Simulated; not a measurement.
Records of electronic-structure calculations.

```xyz
5
Lattice="5.375 0.000 0.000 0.000 5.375 0.000 0.000 0.000 5.375" Properties=species:S:1:pos:R:3 pbc="T T T" subject="SrSc3Al, from a guessed structure to a relaxed one" method="DFT, PBE, plane-wave PAW, files of the set soft_1, scalar-relativistic, no spin, cell and ions relaxed at zero pressure; PAW set soft_1 (and 1 further level or step)" program="unnamed code" settings_of_one_run="cutoff 420 eV, 6×6×6 k-mesh, Fermi-Dirac occupations, smearing width 0.05 eV, PAW set soft 1" cost="2 runs, 15 s in all on 4 threads of Arm Neoverse V1, shared host (the runs of this entry)" notes="Bands cross the Fermi level, so it is a metal or semimetal at this level." space_group_relaxed="Pm-3m" conventional_cell="a = 5.375, b = 5.375, c = 5.375 Å; α = 90.0°, β = 90.0°, γ = 90.0°" volume_per_atom="31.05 Å³ (guess 23.04)"
Sr    0.000    0.000    0.000
Sc    2.687    2.687    0.000
Sc    2.687    0.000    2.687
Sc    0.000    2.687    2.687
Al    2.687    2.687    2.687
```

[Logs are printed without paths, hosts, clocks, repeated set-up lines and the standing remarks that a program may print on its own settings, such as how far it seeks lower states.]

[Hosts, paths, dates, database ids (printed as entryN), source tags and the programs' standing remarks are cut or masked in the printed files.]
